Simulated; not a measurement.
## Os on Al(111), three quarters in the top layer, both faces: core shifts and d bands

Wanted: the photoemission signature of Os on Al(111), three quarters in the top layer, both faces. Spin–orbit coupling is left out of the bands throughout.

Main program and level: unnamed code; DFT, PBE, plane-wave PAW, default files, scalar-relativistic, in the first sound run; inputs show where later runs differ.

Report form: the programs' logs are mostly left out.

## (1) Set-up

The cell holds 5 atoms: 5 Al. Its edges and angles: a = 2.857 Å, b = 2.857 Å, c = 23.330 Å, α = 90.0°, β = 90.0°, γ = 60.0°. It derives from Al. Vacuum lies along c.

## (2) The clean face

The clean face is the reference for what the added atoms change.

Input file input.yaml:

```yaml
crystal:
  lattice:
    - [2.856711396, 0.0, 0.0]
    - [1.428355698, 2.4739846402, 0.0]
    - [0.0, 0.0, 23.3299803501]
  atoms:
    - { symbol: Al, position: [0.0, 0.0, 0.699956884] }
    - { symbol: Al, position: [0.666666667, 0.666666667, 0.599978442] }
    - { symbol: Al, position: [0.333333333, 0.333333333, 0.5] }
    - { symbol: Al, position: [0.0, 0.0, 0.400021558] }
    - { symbol: Al, position: [0.666666667, 0.666666667, 0.300043116] }
kpoints:
  mp_grid: { grid: [18, 18, 1] }
scf:
  occupations: { method: fermi_dirac, width: 0.05 }
  n_extra_bands: 12
hamiltonian:
  xc: pbe
  pseudopotentials: { kind: paw }
output:
  forces: true
  write_potential: true
  volumetric_format: []
  dos:
    projected: true
    de: 0.05
    e_range: [-30, 12]
    method: { smearing: { sigma: 0.1, scheme: gaussian } }
relax:
  f_tol: 0.03
  max_steps: 50
  constraints: [{ sites: [2] }]
```

Started as:

```
$ dft run input.yaml --threads 4 --pin off --max-ram 14336MiB --backend cpu --events-out ev --progress --plain --runs-dir out
```

Elapsed: 5.7 s, on 4 threads of Arm Neoverse V1, shared host; peak memory 0.47 GiB.

Relaxation path:

```csv
step,energy less that of the first step (eV),largest force component (eV/Å)
1,0.0000,0.1038
2,-0.0028,0.0355
3,-0.0031,0.0017
```

The run keeps the 12 symmetry operations that it works with, so distortions that break them were not tested.

The atoms that moved most (Å):

```csv
atom,dx,dy,dz,length
Al1,0.000,0.000,0.028,0.028
Al5,0.000,0.000,-0.028,0.028
Al4,0.000,0.000,0.005,0.005
Al2,0.000,0.000,-0.005,0.005
```

The relaxed structure:

```cif
data_structure
_symmetry_space_group_name_H-M 'P 1'
_symmetry_Int_Tables_number 1
_cell_length_a 2.8567
_cell_length_b 2.8567
_cell_length_c 23.3300
_cell_angle_alpha 90.000
_cell_angle_beta 90.000
_cell_angle_gamma 60.000
_cell_volume 164.88
loop_
_atom_site_label
_atom_site_type_symbol
_atom_site_fract_x
_atom_site_fract_y
_atom_site_fract_z
_atom_site_occupancy
Al1 Al 0.00000 0.00000 0.70117 1
Al2 Al 0.66667 0.66667 0.59975 1
Al3 Al 0.33333 0.33333 0.50000 1
Al4 Al 0.00000 0.00000 0.40025 1
Al5 Al 0.66667 0.66667 0.29883 1
```

Numbers from this step:

* free energy: -2686.7850 eV
* energy at zero smearing: -2686.7764 eV
* smearing term TS: 0.01729 eV
* Fermi energy: 1.976 eV
* symmetry operations: 12
* zero of energy: Fermi level
* share of occupied states in no projected shell: 0.0157 of the occupied states in the window
* DOS at the Fermi level: 2.090 states/eV/cell
* work function, upper face: 4.090 eV
* work function, lower face: 4.090 eV

The DOS has structure finer than the step of the table below, so its rows give means over 0.5 eV, whole bins alone (the curve runs from -12.5 to 5.78 eV). Peaks (eV: height): total 2.27: 4.01, 2.88: 3.63, 3.38: 3.94, 4.08: 3.56, 4.47: 4.13, 5.08: 4.01, 5.47: 3.84; Al 3p -2.23: 2.50, 2.27: 2.60, 2.88: 2.36, 3.38: 2.51, 4.08: 2.27, 4.47: 2.21, 5.47: 2.24; Al 3s -5.53: 0.860, -0.93: 0.988, -0.33: 0.902, 0.68: 0.792, 1.38: 0.878, 2.27: 1.01, 3.38: 0.821.

The DOS by E, zero at the Fermi level; means over each step; values in states/eV/cell:

```csv
E (eV),total,Al 3p,Al 3s
-11.5,0,0,0
-11.0,0.0642,0.0121,0.0521
-10.5,0.308,0.109,0.199
-10.0,0.531,0.254,0.277
-9.5,0.612,0.346,0.266
-9.0,0.748,0.442,0.304
-8.5,0.833,0.513,0.318
-8.0,1.03,0.667,0.359
-7.5,1.10,0.698,0.395
-7.0,1.18,0.758,0.417
-6.5,1.32,0.873,0.443
-6.0,1.12,0.740,0.375
-5.5,1.70,1.07,0.622
-5.0,1.39,0.864,0.514
-4.5,1.60,1.04,0.539
-4.0,1.54,1.02,0.498
-3.5,1.92,1.34,0.554
-3.0,2.01,1.46,0.517
-2.5,1.87,1.45,0.392
-2.0,1.71,1.25,0.434
-1.5,1.79,1.27,0.476
-1.0,2.34,1.50,0.759
-0.5,2.07,1.33,0.656
0.0,2.25,1.56,0.582
0.5,2.27,1.48,0.659
1.0,1.98,1.28,0.561
1.5,2.77,1.75,0.803
2.0,2.76,1.83,0.668
2.5,1.94,1.24,0.502
3.0,2.83,1.76,0.644
3.5,3.26,2.02,0.703
4.0,2.67,1.62,0.482
4.5,3.70,1.97,0.573
5.0,3.40,1.80,0.498
5.5,3.59,1.93,0.466
```

The planar mean, electrostatic potential oscillates, so the rows of the table below give means over windows of 2.33 Å about each position, cut where the curve ends. Its maxima inside the range that stand out by 2 % of the span (Å: eV): 8.2: -0.320, 10.5: -0.504, 12.8: -0.504, 15.2: -0.320. Its minima: 7.0: -7.28, 9.3: -7.41, 11.7: -7.38, 14.0: -7.41, 16.3: -7.28.

From the Fermi level. The planar mean, electrostatic potential by z; means over each step:

```csv
z (Å),"planar mean, electrostatic potential (eV)"
1.17,4.09
3.50,4.06
5.83,-0.633
8.16,-4.47
10.48,-4.63
12.82,-4.63
15.14,-4.47
17.48,-0.776
19.80,4.06
22.13,4.09
```

The spectra weight each projected shell by its atomic cross section (Dirac–Hartree–Slater) and angular factor, for unpolarised light with the analyser at 90° from the beam. Broadening, on top of any smearing of the DOS itself: a Gaussian of 0.1 eV and a Lorentzian of 0.2 eV plus 0.03 times the binding energy (full widths), Fermi edge at 300 K. Each atom is damped by exp[−depth/(λ cos θ)], θ = 30° from the normal, λ from the universal curve. Curves are cut 10 eV under the photon energy, above any shell that the free atom's threshold puts out of reach, or at the lower edge of the window: 11.2 eV at 21.2 eV, 12.6 eV at 40.8 eV, 12.6 eV at 1253.6 eV, 12.6 eV at 1486.7 eV and 12.6 eV at 8047.8 eV. Dipole terms alone, which is rough above 3 keV; no background, satellites or final-state effects.

Share of each shell in the spectrum's area (%), by photon energy:

```csv
shell,21.2 eV,40.8 eV,1253.6 eV,1486.7 eV,8047.8 eV
Al 3s,63.4,47.2,81.5,83.9,96.7
Al 3p,36.6,52.8,18.5,16.1,3.3
```

Cross sections used, in Mb an electron:

```csv
shell,21.2 eV,40.8 eV,1253.6 eV,1486.7 eV,8047.8 eV
Al 3s,0.15,0.15,5.1e-4,3.5e-4,4.3e-6
Al 3p,0.070,0.10,6.9e-5,4.0e-5,1.0e-7
```

At the Fermi level the DOS is 2.09 states/eV a cell, and on the broadened curves Al 3p holds 69 % of the total there.

## (3) Relaxation

System of this step: Al7Os3. The cell holds 20 atoms: 6 Os and 14 Al. Its edges and angles: a = 5.713 Å, b = 5.713 Å, c = 23.330 Å, α = 90.0°, β = 90.0°, γ = 60.0°. It derives from Al. How the cell was made: overlayer; added: Os; how: three quarters in the top layer, both faces. Regions: L1, 4 atoms (1 Al and 3 Os); L2, 4 atoms (4 Al); L3, 4 atoms (4 Al); rest, 8 atoms (5 Al and 3 Os). Vacuum lies along c.

Levels and vacuum steps follow bond lengths, so the atoms are relaxed first. 4 atoms are held to stand for the bulk.

Input file input.yaml:

```yaml
crystal:
  lattice:
    - [5.713422792, 0.0, 0.0]
    - [2.856711396, 4.9479692804, 0.0]
    - [0.0, 0.0, 23.3299803501]
  atoms:
    - { symbol: Os, position: [0.0, 0.0, 0.699956884] }
    - { symbol: Os, position: [0.5, 0.0, 0.699956884] }
    - { symbol: Os, position: [0.0, 0.5, 0.699956884] }
    - { symbol: Al, position: [0.5, 0.5, 0.699956884] }
    - { symbol: Al, position: [0.833333333, 0.333333333, 0.599978442] }
    - { symbol: Al, position: [0.333333333, 0.333333333, 0.599978442] }
    - { symbol: Al, position: [0.833333333, 0.833333333, 0.599978442] }
    - { symbol: Al, position: [0.333333333, 0.833333333, 0.599978442] }
    - { symbol: Al, position: [0.166666667, 0.166666667, 0.5] }
    - { symbol: Al, position: [0.666666667, 0.166666667, 0.5] }
    - { symbol: Al, position: [0.166666667, 0.666666667, 0.5] }
    - { symbol: Al, position: [0.666666667, 0.666666667, 0.5] }
    - { symbol: Al, position: [0.0, 0.0, 0.400021558] }
    - { symbol: Al, position: [0.5, 0.0, 0.400021558] }
    - { symbol: Al, position: [0.0, 0.5, 0.400021558] }
    - { symbol: Al, position: [0.5, 0.5, 0.400021558] }
    - { symbol: Os, position: [0.833333333, 0.333333333, 0.300043116] }
    - { symbol: Os, position: [0.333333333, 0.333333333, 0.300043116] }
    - { symbol: Os, position: [0.833333333, 0.833333333, 0.300043116] }
    - { symbol: Al, position: [0.333333333, 0.833333333, 0.300043116] }
kpoints:
  mp_grid: { grid: [6, 6, 1] }
scf:
  occupations: { method: fermi_dirac, width: 0.05 }
  n_extra_bands: 16
hamiltonian:
  xc: pbe
  pseudopotentials: { kind: paw }
output:
  forces: true
  write_potential: true
  volumetric_format: []
relax:
  f_tol: 0.03
  max_steps: 45
  constraints: [{ sites: [8, 9, 10, 11] }]
```

Wall time 2 min (4 threads); peak memory 1.7 GiB.

Relaxation path:

```csv
step,energy less that of the first step (eV),largest force component (eV/Å)
1,0.0000,1.8136
2,-2.2501,0.8489
3,-2.6876,0.2442
4,-2.7765,0.2034
5,-2.8106,0.2465
6,-2.9019,0.3744
7,-2.9561,0.9463
8,-3.0818,0.1756
9,-3.0885,0.0848
10,-3.0945,0.0150
```

The run keeps the 4 symmetry operations that it works with, so distortions that break them were not tested.

The atoms that moved most (Å):

```csv
atom,dx,dy,dz,length
Os19,0.000,0.245,0.453,0.515
Os3,0.000,-0.245,-0.453,0.515
Os17,0.143,-0.081,0.430,0.460
Os2,0.143,0.081,-0.430,0.460
Os1,-0.143,0.081,-0.430,0.460
Os18,-0.143,-0.081,0.430,0.460
Al4,0.000,0.225,-0.041,0.229
Al20,0.000,-0.225,0.041,0.229
```

Numbers from this step:

```
free energy               : -75825.6885 eV
energy at zero smearing   : -75825.6213 eV
smearing term TS          : 0.1345 eV
Fermi energy              : 3.477 eV
symmetry operations       : 4
work function, upper face : 4.747 eV
work function, lower face : 4.747 eV
```

The relaxation ends 155 meV an atom lower, with a largest force component of 0.015 eV/Å on the free atoms. Between step 2 and this run (20 atoms) the value for the work function, upper face moves from 4.09 eV to 4.75 eV (+16 %).

## (4) Bands by layer

This is the main run. States are solved along the surface zone's path and weighed by where they lie along the normal, since photoemission sees the top layers. The cell holds 4 small cells, so the bands are unfolded.

Input file input.yaml:

```yaml
crystal:
  lattice:
    - [5.713422792, 0.0, 0.0]
    - [2.856711396, 4.9479692804, 0.0]
    - [0.0, 0.0, 23.3299803501]
  atoms:
    - { symbol: Os, position: [-0.0331165542, 0.0163350978, 0.6815346464] }
    - { symbol: Os, position: [0.5167814564, 0.0163350978, 0.6815346464] }
    - { symbol: Os, position: [0.0247709668, 0.4504580665, 0.6805251622] }
    - { symbol: Al, position: [0.477247353, 0.5455052939, 0.6982194498] }
    - { symbol: Al, position: [0.8232593427, 0.3370906628, 0.5963459434] }
    - { symbol: Al, position: [0.3396499945, 0.3370906628, 0.5963459434] }
    - { symbol: Al, position: [0.8444383783, 0.8111232434, 0.5986680179] }
    - { symbol: Al, position: [0.3288246471, 0.8423507058, 0.5991220924] }
    - { symbol: Al, position: [0.1666666667, 0.1666666667, 0.5] }
    - { symbol: Al, position: [0.6666666667, 0.1666666667, 0.5] }
    - { symbol: Al, position: [0.1666666667, 0.6666666667, 0.5] }
    - { symbol: Al, position: [0.6666666667, 0.6666666667, 0.5] }
    - { symbol: Al, position: [0.0100739907, -0.0037573295, 0.4036540566] }
    - { symbol: Al, position: [0.4936833388, -0.0037573295, 0.4036540566] }
    - { symbol: Al, position: [-0.011105045, 0.52221009, 0.4013319821] }
    - { symbol: Al, position: [0.5045086862, 0.4909826276, 0.4008779076] }
    - { symbol: Os, position: [0.8664498875, 0.3169982356, 0.3184653536] }
    - { symbol: Os, position: [0.3165518769, 0.3169982356, 0.3184653536] }
    - { symbol: Os, position: [0.8085623666, 0.8828752668, 0.3194748378] }
    - { symbol: Al, position: [0.3560859803, 0.7878280394, 0.3017805502] }
kpoints:
  mp_grid: { grid: [12, 12, 1] }
scf:
  occupations: { method: fermi_dirac, width: 0.05 }
  n_extra_bands: 19
hamiltonian:
  xc: pbe
  pseudopotentials: { kind: paw }
output:
  forces: true
  write_potential: true
  volumetric_format: []
  dos:
    projected:
      site_lists:
        layer_1: [3, 2, 1, 0]
        layer_2: [4, 5, 6, 7]
        layer_3: [8, 9, 10, 11]
        other_layers: [12, 13, 14, 15, 16, 17, 18, 19]
    de: 0.05
    e_range: [-30, 12]
    method: { smearing: { sigma: 0.15, scheme: gaussian } }
  eigenstates:
    kpoints:
      - [0.33333333, -0.33333333, 0.0]
      - [0.25, -0.375, 0.0]
      - [0.16666667, -0.41666667, 0.0]
      - [0.08333333, -0.45833333, 0.0]
      - [0.0, 0.5, 0.0]
      - [-0.08333333, 0.45833333, 0.0]
      # [... 29 more points ...]
      - [0.25, 0.5, 0.0]
      - [0.29166667, -0.41666667, 0.0]
    e_range: [-8.0, 4.0]
    unfold:
      supercell_matrix: [[2, 0, 0], [0, 2, 0], [0, 0, 1]]
      layers:
        axis: 3
        edges: [0.130327, 0.42774, 0.42784, 0.574241, 0.574341, 0.869671]
```

The job ended after 1.9 min (4 threads; peak memory 2.9 GiB).

Numbers from this step:

* free energy: -75825.7021 eV
* energy at zero smearing: -75825.6355 eV
* smearing term TS: 0.1332 eV
* Fermi energy: 3.482 eV
* share of occupied states in no projected shell: 0.0142 of the occupied states in the window
* DOS at the Fermi level: 16.44 states/eV/cell
* work function, upper face: 4.752 eV
* work function, lower face: 4.752 eV

A(k,E), total over k along the path and E. Zero: Fermi level.

Ten even steps from '_' (0.03 eV⁻¹) to '@' (3.71 eV⁻¹), each cell a mean:
```
----====**==**......__......______..--::::::--======--==--==
====::----++::::..................::::==::--++**++++====++==
....--++==----::::....______....::--::::----::::::------::..
::--==----==::::::--::..____..--::..::::--::::....::==..::::
----::..--==--====----==--==--::::::--::--::::::....::::----
--::--==**--------==++++====++++++====++==------======++::--
======##==--------==++##@@%%**++==******++++**##**++++++++++
--==++==::--::------==**##**++====------++**##%%##**====++--
++==--::..::--------==++======--::------**++====--==**--==++
**%%%%##**==------==++==--====++------====--====++----++++++
@@%%##********++****==::....--==++++====++**::__..--++**%%@@
********==----++**==::::--::::==++++++==============**####**
%%####****++++==::::------------------==--====++++++====++%%
##**--::==++==--..................::--------====----==++**##
@@******==++--::::..............::------==++==--====++**##@@
==++::::....--::----::........::--::..----==**++++++**%%##==
__::--..::....::__..::--==----::__..--....::--##%%@@%%==..__
__..::::..::__..::____....______..::____--::--++++--..______
____::::__..::__::::..________..::....--__::==::..__________
______--::__....__..::..____::::__..::....--..______________
______..--..__::..__..::----..____::..__--..________________
________::::..__::..____________--..__--....________________
```
Columns: k along the path (Å⁻¹) from 0 to 3.47; rows upwards: E (eV) from -7.7 to 3.18.

A(k,E), top over k along the path and E. Zero: Fermi level.

Ten even steps from '_' (0.01 eV⁻¹) to '@' (1.76 eV⁻¹), each cell a mean:
```
--::----==--::......__......______..::..::::--------::--::--
----::::::--::::......................--::::==++====----==--
....::==::..::..::....______....::::::::::--::..::::::::....
..::::::::::::::..::::..____..::........::..........::......
::::....::----====------::--::::::::::::::::::::......::::::
::::::::--::------==++++====++++++======----------==----::::
------==----------==++##@@@@**++++****++==++****++========--
::--::::::--::------==**####++====------==++######**--::--::
==::......::--------++++======--::::----++==------==++----==
==++****++==------==++==--==++++==----==----======----++====
**************++****--::....--==**++========..__..--==**##**
==++++++==----++**==::::::::::--==++++====----------==++++==
********++++++==::::::::::::::::------==----------------==**
**++::::==++==--..................::------::------::----++**
%%****++====--::::..............::::----====--::------++**%%
--==........::::::--::........::--....--::==++======++****==
__::::..::......__..::--------::__..::......--++++****--____
____::......__....____..________....____::..::====::..______
____....__....__..::____________::..__::__::--::..__________
______::::__..____..::..____..::____::__..::________________
________::..__....____::::::..____....__::..________________
__________::____....____________::____::____________________
```
Columns: k along the path (Å⁻¹) from 0 to 3.47; rows upwards: E (eV) from -7.7 to 3.18.

A(k,E), middle over k along the path and E. Zero: Fermi level.

Ten even steps from '0' (0.00 eV⁻¹) to '9' (1.42 eV⁻¹), each cell a mean:
```
222244800000000001311111232322
321324200000000001231112243333
112534211000000011222211122221
244224100110000200123211114122
221044000012222000211111002222
211382110000000000030111222512
433830000000000000131122223444
237510000000000000012122222452
245200000000000000003222221142
577421000000000000002211111235
952111110000000000113410011259
542100001101110111111343334565
532110000111221110011234443335
541011000000000000001122223345
212101000000000000001133333433
120100100100000010011233333431
022020010011111000100125676200
001112011000000001002115420000
003101101100000010020131000000
000410110010001200200210000000
000121021002221002102200000000
000021002100000020012200000000
```
Columns: k along the path (Å⁻¹) from 0 to 3.47; rows upwards: E (eV) from -7.7 to 3.18.

[end of part 1 of 3]

[Logs are printed without paths, hosts, clocks, repeated set-up lines and the standing remarks that a program may print on its own settings, such as how far it seeks lower states.]

[Hosts, paths, dates, database ids (printed as entryN), source tags and the programs' standing remarks are cut or masked in the printed files.]

[Maps of the electrostatic potential energy from the program leave out the sawtooth potential of an applied field or a dipole correction, so their vacuum need not be flat; work functions include it.]
